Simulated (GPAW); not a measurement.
## Screening of a field by 1T-BiSI monolayer

Aim: the dipole that a field along the normal induces in 1T-BiSI monolayer.

Method: GPAW, PAW setups; layer in a repeated cell with vacuum, relaxation of atoms and in-plane cell, in the first sound run; inputs show where later runs differ, in GPAW 26.7.0.

**1. The structure**

The cell holds 3 atoms: 1 I, 1 Bi and 1 S. Cell: a = 4.237 Å, b = 4.237 Å, c = 18.971 Å, α = 90.0°, β = 90.0°, γ = 120.0°. Vacuum lies along c.

Coordinates:

```cif
data_structure
_symmetry_space_group_name_H-M 'P 1'
_symmetry_Int_Tables_number 1
_cell_length_a 4.2370
_cell_length_b 4.2370
_cell_length_c 18.9713
_cell_angle_alpha 90.000
_cell_angle_beta 90.000
_cell_angle_gamma 120.000
_cell_volume 294.95
loop_
_atom_site_label
_atom_site_type_symbol
_atom_site_fract_x
_atom_site_fract_y
_atom_site_fract_z
_atom_site_occupancy
I1 I 0.66667 0.33333 0.42169 1
Bi2 Bi 0.00000 0.00000 0.51916 1
S3 S 0.33333 0.66667 0.57831 1
```

**2. Relaxation**

Forces are removed first; all later runs use this geometry.

Input file run.py:

```python
import json
import numpy as np
from ase import Atoms
from ase.filters import FrechetCellFilter
from ase.optimize import BFGS
from gpaw import GPAW, PW

slab = Atoms(
    ['I', 'Bi', 'S'],
    positions=[
        [2.11850, 1.22312, 8.00000],
        [0.00000, 0.00000, 9.84917],
        [-0.00000, 2.44623, 10.97129]],
    cell=[[4.237, 0.0, 0.0], [-2.1185, 3.66935, 0.0], [0.0, 0.0, 18.9713]],
    pbc=[True, True, True])

slab.calc = GPAW(mode=PW(600), xc='PBE', kpts={'size': (9, 9, 1), 'gamma': True},
                 occupations={'name': 'fermi-dirac', 'width': 0.05}, nbands='160%',
                 convergence={'density': 1e-05}, maxiter=200,
                 symmetry={'tolerance': 1e-3}, txt='slab.txt')
result = {}
# The in-plane cell is free; stress needs a cell that repeats along all three vectors
path = []
opt = BFGS(FrechetCellFilter(slab, mask=[1, 1, 0, 0, 0, 1]), maxstep=0.2)
opt.attach(lambda: path.append((slab.get_potential_energy(), slab.positions.tolist(), slab.get_forces().tolist())))
result['relaxed'] = bool(opt.run(fmax=0.02, steps=45))
result['path'] = path
result['cell'] = slab.cell.tolist()
print('in-plane lattice', slab.cell.cellpar().round(4)[[0, 1, 5]])
energy = slab.get_potential_energy()
fermi = slab.calc.get_fermi_level()
v = slab.calc.get_electrostatic_potential().mean((0, 1)) - fermi
n = slab.calc.get_pseudo_density().mean((0, 1))
L = slab.cell[2, 2]
z = np.arange(len(v)) * L / len(v)
low, high = slab.positions[:, 2].min(), slab.positions[:, 2].max()
below, above = np.interp([low - 5.8, high + 5.8], z, v)
slopes = [np.interp(x, z, np.gradient(v, z)) for x in (low - 5.8, high + 5.8)]
eps = np.array([[slab.calc.get_eigenvalues(k, s) for k in range(len(slab.calc.get_ibz_k_points()))]
                for s in range(slab.calc.get_number_of_spins())]) - fermi
top, bottom = eps[eps < 0].max(), eps[eps > 0].min()
dipole = slab.get_dipole_moment()[2]
print(f'energy {energy:.4f} eV, Fermi level {fermi:.4f} eV, dipole {dipole:.5f} e A')
print(f'potential 5.8 A off the faces, from the Fermi level: lower {below:.4f} eV, upper {above:.4f} eV')
print(f'slope of the potential there: lower {slopes[0]:.5f}, upper {slopes[1]:.5f} eV/A')
print(f'nearest levels on the mesh: {top:.4f} and {bottom:.4f} eV')
print('magnetic moment', round(slab.get_magnetic_moment(), 3))
result.update(energy=energy, fermi=fermi, dipole=dipole, below=below, above=above, slopes=slopes, edges=[top, bottom],
              z=z.tolist(), v=v.tolist(), n=n.tolist(), positions=slab.positions.tolist(),
              forces=slab.get_forces(apply_constraint=False).tolist(), moments=slab.get_magnetic_moments().tolist())
json.dump(result, open('result.json', 'w'))
```

Launch:

```bash
OMP_NUM_THREADS=1 OPENBLAS_NUM_THREADS=1 python run.py
```

What it wrote:

```text
Step          Energy          fmax
BFGS:    0      -11.115330        1.727501
BFGS:    1      -11.201296        1.435599
BFGS:    2      -11.387136        0.412128
BFGS:    3      -11.398742        0.292267
BFGS:    4      -11.407092        0.366594
BFGS:    5      -11.422577        0.424295
BFGS:    6      -11.444206        0.389851
BFGS:    7      -11.461951        0.232538
BFGS:    8      -11.470083        0.077694
BFGS:    9      -11.470973        0.004377
in-plane lattice [  4.1894   4.1894 120.    ]
energy -11.4710 eV, Fermi level -1.9178 eV, dipole -0.04856 e A
potential 5.8 A off the faces, from the Fermi level: lower 5.2415 eV, upper 5.3591 eV
slope of the potential there: lower -0.03055, upper -0.03052 eV/A
nearest levels on the mesh: -1.0332 and 0.9009 eV
magnetic moment 0.0
```

It took 5.3 min on 1 thread of Intel Xeon Platinum 8488C (Sapphire Rapids), shared host; peak memory 0.42 GiB.

Numbers from this step:

- dipole along the normal: -0.04856 e·Å
- levels nearest the Fermi level on the mesh: -1.033, 0.9009 eV from the Fermi level

Table of electrostatic potential energy of an electron (without an applied field's), less the Fermi level, planar mean by z:

| z (Å) | electrostatic potential energy of an electron (without an applied field's), less the Fermi level, planar mean (eV) |
| --- | --- |
| 0 | 5.30 |
| 1 | 5.27 |
| 2 | 5.24 |
| 3 | 5.21 |
| 4 | 5.18 |
| 5 | 5.13 |
| 6 | 4.80 |
| 7 | -0.863 |
| 8 | -10.1 |
| 9 | -1.26 |
| 10 | -14.3 |
| 11 | -8.69 |
| 12 | 2.61 |
| 13 | 5.35 |
| 14 | 5.44 |
| 15 | 5.42 |
| 16 | 5.39 |
| 17 | 5.36 |
| 18 | 5.33 |

The pseudo valence density, planar mean oscillates, so the rows of the table below give means over windows of 1 Å about each position, cut where the curve ends. Its maxima inside the range that stand out by 2 % of the span (Å: e/Å³): 7.2: 0.254, 8.3: 0.273, 9.8: 0.963. Its minima: 7.7: 0.123, 8.8: 0.181.

The pseudo valence density, planar mean by z; means over each step:

| z (Å) | pseudo valence density, planar mean (e/Å³) |
| --- | --- |
| 4 | 5.7e-5 |
| 5 | 0.00117 |
| 6 | 0.0225 |
| 7 | 0.179 |
| 8 | 0.207 |
| 9 | 0.248 |
| 10 | 0.719 |
| 11 | 0.315 |
| 12 | 0.140 |
| 13 | 0.0106 |
| 14 | 5.0e-4 |
| 15 | 2.5e-5 |

The relaxation lowered the energy of the cell by 0.356 eV (energies extrapolated to zero smearing; the optimiser's log prints free energies). The largest force left on a free atom is 0.0044 eV/Å.

**3. The slab's potential**

With the geometry fixed, the planar mean of the potential gives the vacuum level on each side.

This step: GPAW, PAW setups; slab in vacuum (GPAW 26.7.0).

The cell differs from the one that the last finished run ended in (c 18.971 → 19.520 Å).

run.py: that of step 2 with these lines changed.

```diff
@@ -3,4 +3,2 @@
 from ase import Atoms
-from ase.filters import FrechetCellFilter
-from ase.optimize import BFGS
 from gpaw import GPAW, PW
@@ -10,21 +8,14 @@
     positions=[
-        [2.11850, 1.22312, 8.00000],
-        [0.00000, 0.00000, 9.84917],
-        [-0.00000, 2.44623, 10.97129]],
-    cell=[[4.237, 0.0, 0.0], [-2.1185, 3.66935, 0.0], [0.0, 0.0, 18.9713]],
-    pbc=[True, True, True])
+        [2.09468, 1.20936, 8.00000],
+        [-0.00000, -0.00000, 10.18494],
+        [-0.00000, 2.41872, 11.52005]],
+    cell=[[4.18935, -0.0, 0.0], [-2.09468, 3.62808, 0.0], [0.0, 0.0, 19.52]],
+    pbc=[True, True, False])
 
-slab.calc = GPAW(mode=PW(600), xc='PBE', kpts={'size': (9, 9, 1), 'gamma': True},
+slab.calc = GPAW(mode=PW(400), xc='PBE', kpts={'size': (9, 9, 1), 'gamma': True},
                  occupations={'name': 'fermi-dirac', 'width': 0.05}, nbands='160%',
                  convergence={'density': 1e-05}, maxiter=200,
+                 poissonsolver={'dipolelayer': 'xy'},
                  symmetry={'tolerance': 1e-3}, txt='slab.txt')
 result = {}
-# The in-plane cell is free; stress needs a cell that repeats along all three vectors
-path = []
-opt = BFGS(FrechetCellFilter(slab, mask=[1, 1, 0, 0, 0, 1]), maxstep=0.2)
-opt.attach(lambda: path.append((slab.get_potential_energy(), slab.positions.tolist(), slab.get_forces().tolist())))
-result['relaxed'] = bool(opt.run(fmax=0.02, steps=45))
-result['path'] = path
-result['cell'] = slab.cell.tolist()
-print('in-plane lattice', slab.cell.cellpar().round(4)[[0, 1, 5]])
 energy = slab.get_potential_energy()
```

What it wrote:

```text
energy -11.4155 eV, Fermi level -2.0277 eV, dipole -0.03471 e A
potential 5.8 A off the faces, from the Fermi level: lower 5.1095 eV, upper 5.5238 eV
slope of the potential there: lower 0.00007, upper 0.00014 eV/A
nearest levels on the mesh: -1.0200 and 0.9131 eV
magnetic moment 0.0
```

Wall time 17 s (1 thread); peak memory 0.22 GiB.

This step gave:

```
dipole along the normal                    : -0.03471 e·Å
levels nearest the Fermi level on the mesh : -1.020, 0.9131 eV from the Fermi level
upper work function                        : 5.524 eV
lower work function                        : 5.109 eV
upper ionisation energy                    : 6.544 eV
```

Electrostatic potential energy of an electron (without an applied field's), less the Fermi level, planar mean against z:

| z (Å) | electrostatic potential energy of an electron (without an applied field's), less the Fermi level, planar mean (eV) |
| --- | --- |
| 0.0 | 5.32 |
| 0.5 | 5.11 |
| 1.0 | 5.11 |
| 1.5 | 5.11 |
| 2.0 | 5.11 |
| 2.5 | 5.11 |
| 3.0 | 5.11 |
| 3.5 | 5.11 |
| 4.0 | 5.11 |
| 4.5 | 5.11 |
| 5.0 | 5.10 |
| 5.5 | 5.08 |
| 6.0 | 4.98 |
| 6.5 | 4.52 |
| 7.0 | 2.50 |
| 7.5 | -4.84 |
| 8.0 | -13.7 |
| 8.5 | -5.67 |
| 9.0 | -0.245 |
| 9.5 | -3.68 |
| 10.0 | -13.1 |
| 10.5 | -11.4 |
| 11.0 | -6.00 |
| 11.5 | -10.2 |
| 12.0 | -1.15 |
| 12.5 | 3.98 |
| 13.0 | 5.19 |
| 13.5 | 5.45 |
| 14.0 | 5.51 |
| 14.5 | 5.52 |
| 15.0 | 5.52 |
| 15.5 | 5.52 |
| 16.0 | 5.52 |
| 16.5 | 5.52 |
| 17.0 | 5.52 |
| 17.5 | 5.52 |
| 18.0 | 5.52 |
| 18.5 | 5.52 |
| 19.0 | 5.52 |

The pseudo valence density, planar mean oscillates, so the rows of the table below give means over windows of 1 Å about each position, cut where the curve ends. Its maxima inside the range that stand out by 2 % of the span (Å: e/Å³): 7.5: 0.254, 8.5: 0.274, 10.2: 0.978. Its minima: 7.9: 0.129, 9.2: 0.180.

The pseudo valence density, planar mean by z; means over each step:

| z (Å) | pseudo valence density, planar mean (e/Å³) |
| --- | --- |
| 4 | 2.4e-5 |
| 5 | 4.8e-4 |
| 6 | 0.00964 |
| 7 | 0.128 |
| 8 | 0.197 |
| 9 | 0.218 |
| 10 | 0.665 |
| 11 | 0.396 |
| 12 | 0.199 |
| 13 | 0.0266 |
| 14 | 0.00125 |
| 15 | 6.0e-5 |

The layer is gapped, so the Fermi level lies somewhere inside the gap, set by smearing and numerics, and these work functions are no property of the material; the band edges below the vacuum level are. The potential is flat to 1.4e-4 eV/Å where it is read, so the vacuum is wide enough.

**4. Field on**

A uniform field along the normal polarises the slab; the atoms stay fixed, so this is the electronic response alone.

run.py: that of step 3 with these lines changed.

```diff
@@ -4,2 +4,3 @@
 from gpaw import GPAW, PW
+from gpaw.external import ConstantElectricField
 
@@ -18,2 +19,3 @@
                  poissonsolver={'dipolelayer': 'xy'},
+                 external=ConstantElectricField(-0.2, [0, 0, 1]),
                  symmetry={'tolerance': 1e-3}, txt='slab.txt')
```

What it wrote:

```text
energy -11.4316 eV, Fermi level -2.0169 eV, dipole -0.12640 e A
potential 5.8 A off the faces, from the Fermi level: lower 4.5470 eV, upper 6.0517 eV
slope of the potential there: lower 0.00033, upper 0.00040 eV/A
nearest levels on the mesh: -1.0284 and 0.9228 eV
magnetic moment 0.0
```

The job ended after 44 s (1 thread; peak memory 0.34 GiB).

This step gave:

- dipole along the normal: -0.1264 e·Å
- levels nearest the Fermi level on the mesh: -1.028, 0.9228 eV from the Fermi level
- potential below the slab, the applied field's own ramp left out: 4.547 eV from the Fermi level
- potential above the slab, the applied field's own ramp left out: 6.052 eV from the Fermi level

Electrostatic potential energy of an electron (without an applied field's), less the Fermi level, planar mean against z:

z (Å), electrostatic potential energy of an electron (without an applied field's), less the Fermi level, planar mean (eV) and a bar from the least value:
```
      0.0        5.3 #############################
      0.5        4.5 ############################
      1.0        4.5 ############################
      1.5        4.5 ############################
      2.0        4.5 ############################
      2.5        4.5 ############################
      3.0        4.5 ############################
      3.5        4.5 ############################
      4.0        4.5 ############################
      4.5        4.5 ############################
      5.0        4.5 ############################
      5.5        4.5 ############################
      6.0        4.4 ############################
      6.5        4.0 ###########################
      7.0        2.0 ########################
      7.5       -5.3 #############
      8.0      -14.0 
      8.5       -5.9 ############
      9.0       -0.4 ####################
      9.5       -3.7 ###############
     10.0      -13.1 #
     10.5      -11.3 ####
     11.0       -5.8 ############
     11.5       -9.9 ######
     12.0       -0.7 ####################
     12.5        4.5 ############################
     13.0        5.7 #############################
     13.5        6.0 ##############################
     14.0        6.0 ##############################
     14.5        6.0 ##############################
     15.0        6.1 ##############################
     15.5        6.1 ##############################
     16.0        6.1 ##############################
     16.5        6.1 ##############################
     17.0        6.1 ##############################
     17.5        6.1 ##############################
     18.0        6.1 ##############################
     18.5        6.1 ##############################
     19.0        6.1 ##############################
```

Force by atom:

| atom | x (eV/Å) | y (eV/Å) | z (eV/Å) | size |
| --- | --- | --- | --- | --- |
| I1 | 0.0000 | 0.0000 | 0.0344 | 0.0344 |
| Bi2 | 0.0000 | 0.0000 | -0.0571 | 0.0571 |
| S3 | 0.0000 | 0.0000 | 0.0222 | 0.0222 |

The dipole is now -0.126 e Å, against -0.035 in the run without a field.

**5. In a field**

run.py: that of step 4 with these lines changed.

```diff
@@ -19,3 +19,3 @@
                  poissonsolver={'dipolelayer': 'xy'},
-                 external=ConstantElectricField(-0.2, [0, 0, 1]),
+                 external=ConstantElectricField(-0.1, [0, 0, 1]),
                  symmetry={'tolerance': 1e-3}, txt='slab.txt')
```

What it wrote:

```text
energy -11.4213 eV, Fermi level -2.0104 eV, dipole -0.08060 e A
potential 5.8 A off the faces, from the Fermi level: lower 4.8161 eV, upper 5.7756 eV
slope of the potential there: lower 0.00020, upper 0.00027 eV/A
nearest levels on the mesh: -1.0357 and 0.9065 eV
magnetic moment 0.0
```

It took 44 s on 1 thread; peak memory 0.34 GiB.

This step gave:

- dipole along the normal: -0.08060 e·Å
- levels nearest the Fermi level on the mesh: -1.036, 0.9065 eV from the Fermi level
- potential below the slab, the applied field's own ramp left out: 4.816 eV from the Fermi level
- potential above the slab, the applied field's own ramp left out: 5.776 eV from the Fermi level

The electrostatic potential energy of an electron (without an applied field's), less the Fermi level, planar mean by z:

z (Å), electrostatic potential energy of an electron (without an applied field's), less the Fermi level, planar mean (eV) and a bar from the least value:
```
      0.0        5.3 #############################
      0.5        4.8 #############################
      1.0        4.8 #############################
      1.5        4.8 #############################
      2.0        4.8 #############################
      2.5        4.8 #############################
      3.0        4.8 #############################
      3.5        4.8 #############################
      4.0        4.8 #############################
      4.5        4.8 #############################
      5.0        4.8 #############################
      5.5        4.8 ############################
      6.0        4.7 ############################
      6.5        4.2 ############################
      7.0        2.2 #########################
      7.5       -5.1 #############
      8.0      -13.9 
      8.5       -5.8 ############
      9.0       -0.3 #####################
      9.5       -3.7 ################
     10.0      -13.1 #
     10.5      -11.4 ####
     11.0       -5.9 ############
     11.5      -10.1 ######
     12.0       -1.0 ####################
     12.5        4.2 ############################
     13.0        5.4 #############################
     13.5        5.7 ##############################
     14.0        5.8 ##############################
     14.5        5.8 ##############################
     15.0        5.8 ##############################
     15.5        5.8 ##############################
     16.0        5.8 ##############################
     16.5        5.8 ##############################
     17.0        5.8 ##############################
     17.5        5.8 ##############################
     18.0        5.8 ##############################
     18.5        5.8 ##############################
     19.0        5.8 ##############################
```

The dipole is now -0.0806 e Å, against -0.035 in the run without a field.

**6. In a field**

run.py: that of step 5 with these lines changed.

```diff
@@ -19,3 +19,3 @@
                  poissonsolver={'dipolelayer': 'xy'},
-                 external=ConstantElectricField(-0.1, [0, 0, 1]),
+                 external=ConstantElectricField(-0.05, [0, 0, 1]),
                  symmetry={'tolerance': 1e-3}, txt='slab.txt')
```

What it wrote:

```text
energy -11.4178 eV, Fermi level -2.0307 eV, dipole -0.05770 e A
potential 5.8 A off the faces, from the Fermi level: lower 4.9745 eV, upper 5.6614 eV
slope of the potential there: lower 0.00013, upper 0.00020 eV/A
nearest levels on the mesh: -1.0161 and 0.9217 eV
magnetic moment 0.0
```

It took 43 s on 1 thread; peak memory 0.34 GiB.

**7. In a field**

run.py: that of step 6 with these lines changed.

```diff
@@ -19,3 +19,3 @@
                  poissonsolver={'dipolelayer': 'xy'},
-                 external=ConstantElectricField(-0.05, [0, 0, 1]),
+                 external=ConstantElectricField(0.05, [0, 0, 1]),
                  symmetry={'tolerance': 1e-3}, txt='slab.txt')
```

What it wrote:

```text
energy -11.4143 eV, Fermi level -2.0403 eV, dipole -0.01191 e A
potential 5.8 A off the faces, from the Fermi level: lower 5.2603 eV, upper 5.4020 eV
slope of the potential there: lower -0.00000, upper 0.00007 eV/A
nearest levels on the mesh: -1.0084 and 0.9200 eV
magnetic moment 0.0
```

Wall time 41 s (1 thread); peak memory 0.34 GiB.

Table of electrostatic potential energy of an electron (without an applied field's), less the Fermi level, planar mean by z:

z (Å), electrostatic potential energy of an electron (without an applied field's), less the Fermi level, planar mean (eV) and a bar from the least value:
```
        0        5.3 ##############################
        1        5.3 ##############################
        2        5.3 ##############################
        3        5.3 ##############################
        4        5.3 ##############################
        5        5.3 ##############################
        6        5.1 ##############################
        7        2.6 ##########################
        8      -13.6 
        9       -0.2 #####################
       10      -13.1 #
       11       -6.1 ############
       12       -1.2 ####################
       13        5.1 #############################
       14        5.4 ##############################
       15        5.4 ##############################
       16        5.4 ##############################
       17        5.4 ##############################
       18        5.4 ##############################
       19        5.4 ##############################
```

(Part 1 of 2 ends here.)

[Logs are printed without paths, hosts, clocks, repeated set-up lines and the standing remarks that a program may print on its own settings, such as how far it seeks lower states.]

[Hosts, paths, dates, database ids (printed as entryN), source tags and the programs' standing remarks are cut or masked in the printed files.]
